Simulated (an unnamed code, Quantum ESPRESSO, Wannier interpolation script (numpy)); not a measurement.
# 1 ML Co on Ir(001), 1 substrate layers: intrinsic Hall effects, part 2 of 2

How large a transverse current does the Berry curvature of 1 ML Co on Ir(001), 1 substrate layers drive, and how does it follow the filling?

unnamed code; PBE, plane waves, spinors with spin–orbit coupling; Wannier interpolation.

So far. Step 2 (SCF on spinors): The run ends ferromagnetic, in the typed pattern. Step 3 (The Wannier set): The run wrote the overlaps, projections and energies for the next step.

## Step 5: A variant

Level of this step: Wannier interpolation of PBE plane-wave DFT on spinors with spin-orbit coupling, norm-conserving fully relativistic potentials; rigid bands, intrinsic parts; majority spin along the axis (Wannier interpolation script (numpy)).

This run tests a mistake that is easy to make.

Input file berry.in:

```
seed = w
model = projections
fermi_energy = 2.25034
temperature = 300
threads = 2
moments = 0.000 0.000 0.304  -0.000 -0.000 1.837
meshes = 60 60 1  130 130 1
reduce_mesh = true
outer_window = -6.72 39.17
frozen_window = -6.72 4.25
subspace_iterations = 15
spread_steps = 150
start = atomic
broadening = 0.05
# the Fermi level is taken as typed
bands_file = bands.tsv
path = 0 0 0  0 0.5 0  0.5 0.5 0  0 0 0
check_window = 1.5
```

The run is started by

```console
$ python berry.py berry.in
```

Numbers of over 12 decimals in the logs are rounded to 6 here.

The log of the run:

```text
Wannier interpolation of Berry-phase quantities

 bands 163, functions 36, k-points 25 (5 5 1), neighbours 6
 states in the outer window: 132 to 146; frozen: 22 to 26
 subspace: Omega_I = 28.1227 A^2 after 15 iterations; least singular value of the projections 9.03e-02; spread descent 60 steps; share on the trial orbitals 0.9636
 total spread 38.9137 A^2
   n      centre (A)                     spread (A^2)
   1    0.0000    0.0000    7.6574     1.2725
   2    0.0000    0.0000    7.6671     1.2846
   3    0.0000    0.0000    5.8241     1.2300
   4    0.0000    0.0000    5.8226     1.2562
   5    0.0000    0.0000    6.5556     1.5671
   6    0.0000    0.0000    6.5604     1.5798
[...]
sums are averaged over 8 operations of the point group (4 with time reversal)

 bands on the path within 1.5 eV of the Fermi level: miss against the run's own, r.m.s. 35.7 meV, largest 537 meV (655 levels)
 model ready after 11 s

 anomalous Hall conductivity at the Fermi level (S/cm)
   mesh            T = 0: yz          zx          xy    |  T: yz          zx          xy       seconds   points summed
   60   60    1          0.0         0.0       569.7  |         0.0         0.0       547.7       9.4      3600
  130  130    1          0.0         0.0       537.0  |         0.0         0.0       541.2       6.9      2625
 mesh 60 60 1: spin Hall z:xy x:yz y:zx     307.0       1.9     -42.6; orbital     -31.9     -81.3    -354.1; Nernst   0.000   0.000  -0.928
 mesh 130 130 1: spin Hall z:xy x:yz y:zx     303.6       1.9     -40.6; orbital     -34.6     -81.4    -351.9; Nernst   0.000   0.000  -0.985
 largest part removed by the averaging on the shifted mesh 60 60 1 (noise of model and mesh): ahc 0, shc 9, ohc 19

 at the Fermi level, T = 300 K: states below 21.508, density of states 2.562 /eV a cell
 anomalous Nernst conductivity yz zx xy (A/(m K)):     0.000     0.000    -0.985
 plasma energies xx yy zz (eV):    3.968    3.968    0.000
 spin moment of the model (muB):    0.000    0.000    0.490
 orbital moment about the atoms (muB):   0.0000   0.0000   0.0845
 spin Hall conductivity ((hbar/e) S/cm); rows current, columns field
   x         0.0        0.0        0.0
             0.0        0.0        1.9
             0.0       40.6        0.0
   y         0.0        0.0       -1.9
             0.0        0.0        0.0
           -40.6        0.0        0.0
   z         0.0      303.6        0.0
          -303.6        0.0        0.0
             0.0        0.0        0.0
 orbital (atom-centred) Hall conductivity ((hbar/e) S/cm); rows current, columns field
   x         0.0        0.0        0.0
             0.0        0.0      -81.4
             0.0      351.9        0.0
   y         0.0        0.0       81.4
             0.0        0.0        0.0
          -351.9        0.0        0.0
   z         0.0      -34.6        0.0
            34.6        0.0        0.0
             0.0        0.0        0.0
 Berry curvature dipole D_ab:   0.0000   0.0119   0.0000  -0.0119   0.0000   0.0000   0.0000   0.0000   0.0000

[...]
done after 27 s
```

The job ended after 27 s (2 threads of Arm Neoverse N1, shared host; peak memory 0.35 GiB).

The run finished. A setting was moved off its sound value on purpose, so it serves as a test and not as the result.

The fault put into the input: a Fermi level taken from another zero of energy (fermi_energy = 2.25).

Side by side:

```
                                               quantity  this run  first run  difference
 miss along the path near the Fermi energy, r.m.s. (eV)  0.035682  0.0092141      0.0265
miss along the path near the Fermi energy, largest (eV)   0.53745   0.078203       0.459
           Hall conductivity along the spin axis (e²/h)     2.202      -1.33        3.53
                 spin Hall conductivity ((hbar/e) e²/h)     1.235      0.062        1.17
```

The Hall conductivity along the spin axis changes sign: 2.20 e²/h against -1.33 e²/h.

Plane-wave energies have no fixed zero, so a Fermi energy from another run or program fills the wrong states. It has to come from the same run, or from counting electrons in the model.

## Step 6: A changed input

This run tests a mistake that is easy to make.

Input file input.yaml:

```yaml
crystal:
  lattice:
    - [2.709068, 0.0, 0.0]
    - [0.0, 2.709068, 0.0]
    - [0.0, 0.0, 15.764674]
  atoms:
    - { symbol: Ir, position: [0.0, 0.0, 0.444031] }
    - { symbol: Co, position: [0.5, 0.5, 0.555969], spin: 2.0, spin_axis: [0.0, 0.0, 1.0] }
kpoints:
  mp_grid: { grid: [8, 8, 1] }
scf:
  occupations: { method: fermi_dirac, width: 0.05 }
  n_extra_bands: 20
  max_iter: 120
hamiltonian:
  xc: pbe
  pseudopotentials: { kind: nc_fr }
magnetization:
  noncollinear: true
  spin_orbit: true
basis:
  ecutwfc: 1040.0
checkpoint:
  read: ck
  post_process_only: true
output:
  wannier:
    kmesh: [5, 5, 1]
    projections:
      - { species: Ir, l: s, shell: 6 }
      - { species: Ir, l: d, shell: 5 }
      - { species: Co, l: s, shell: 4 }
      - { species: Co, l: d, shell: 3 }
    seedname: w
    disentanglement:
      window: [-6.72, 7.25]
      frozen_window: [-6.72, 0.25]
      conv_tol: 1.0e-07
      mix: 1.0
    minimise: true
    conv_tol: 1.0e-05
    max_iter: 1500
    write_tb: true
    ahc: { kmesh: [20, 20, 1], sigma_tolerance_s_per_cm: 50.0 }
```

The run is started by

```console
$ dft run input.yaml --threads 2 --pin off --max-ram 6144MiB --backend cpu --events-out ev --progress --plain --runs-dir out
```

The log of the run:

```text
[...]
Crystal: 2 atoms, lattice volume = 115.698 Å³
Basis set: ecut = 1040 eV, 8787 PW (Γ)
Bands: 54, of which v1, the nominal top of the filled ones, is band 34 counted from 1 (33 counted from 0)
Symmetry: 4 space group operations + 4 with time reversal
[...]
k-points: 15 of 64 (time reversal used)
Projection manifold: j_resolved (fully-relativistic pseudo-atomic orbitals)
[...]
SCF 1: post-processed at a frozen density
[...]
post-processed at a frozen density (a non-self-consistent diagonalisation pass)
[...]
Magnetization: |M| = 2.2699 μB,  M = (+0.0000, +0.0000, +2.2699) μB
Absolute magnetization: 2.4905 μB (∫|m|)
  site 0: m = (+0.0000, -0.0000, +0.3391) μB, |m| = 0.3391 μB  (R = 1.07 Å)
  site 1: m = (-0.0000, +0.0000, +1.9286) μB, |m| = 1.9286 μB  (R = 1.07 Å)
Free energy (F): -7300.297769 eV
[...]
Internal energy: -7300.274186 eV  (E = F + TS)
E sigma→0 (E₀):  -7300.285978 eV
Entropy (-TS):   -0.023583 eV (-11.792 meV/atom)
Fermi energy:    1.250343 eV
[...]
--- Band table (eV; the first three rows and the last of 15) ---
  k-point 0: bands = [... 30 lower, 0.1057, 0.1914, 0.9387, 1.2012, 1.2263, 1.6922, 1.7322, 1.8033, ... 16 higher]
  k-point 1: bands = [... 30 lower, 0.0718, 0.4656, 0.9317, 1.0779, 1.1373, 1.2421, 1.4147, 1.6448, ... 16 higher]
  k-point 2: bands = [... 30 lower, 0.0744, 0.3791, 0.6339, 1.0113, 1.1522, 1.3867, 1.4543, 1.8815, ... 16 higher]
  k-point 14: bands = [... 30 lower, 1.1055, 1.8016, 1.9275, 2.0457, 3.5671, 3.7129, 4.8944, 4.9651, ... 16 higher]
Wannier search: line search 1 of at most 1500: gauge-dependent spread (as the search counts it) 33.8619574 Å², largest recent change 1.5e1 Å² and fall left 3.7e0 Å² against conv_tol 1.0e-5 Å², 0 stops escaped
[...]
WARN: <dir> 506 periodic images of 490 elements of H(R) lie 4.88e-4 to 1.95e-3 Å beyond their element's nearest image, near the 9.77e-4 Å window within which an element is shared among its images; whether they share it moves the interpolated H(k) by 4.1e-1 eV (Frobenius norm, root mean square over the Brillouin zone); at the model's own mesh points H(k) does not change
```

It took 2.4 min on 2 threads; peak memory 0.89 GiB; 4.8 min of CPU time.

The run finished. A setting was moved off its sound value on purpose, so it serves as a test and not as the result.

The fault put into the input: no p orbitals.

Without p functions the model has too few functions for the states around the Fermi energy. The p orbitals have to be projected too.

## Step 7: Results

```json
{
  "Hall conductivities": "none obtained"
}
```

**Reading.** No Hall value is taken from this chain: the model's moment is off, as told above.

[Logs and program files are shortened in this print: banners, set-up blocks, solver, clock and traceback lines can be left out without a mark of their own.]

[Logs are printed without paths, hosts, clocks, repeated set-up lines and the standing remarks that a program may print on its own settings, such as how far it seeks lower states.]

[Hosts, paths, dates, database ids (printed as entryN), source tags and the programs' standing remarks are cut or masked in the printed files.]

[Where a cell is said to come from a database of computed structures, the database is the Materials Project.]

[Lattice constants of own cells that a recipe calls measured were typed without a cited source.]

[This study's Quantum ESPRESSO runs used version 7.5.]
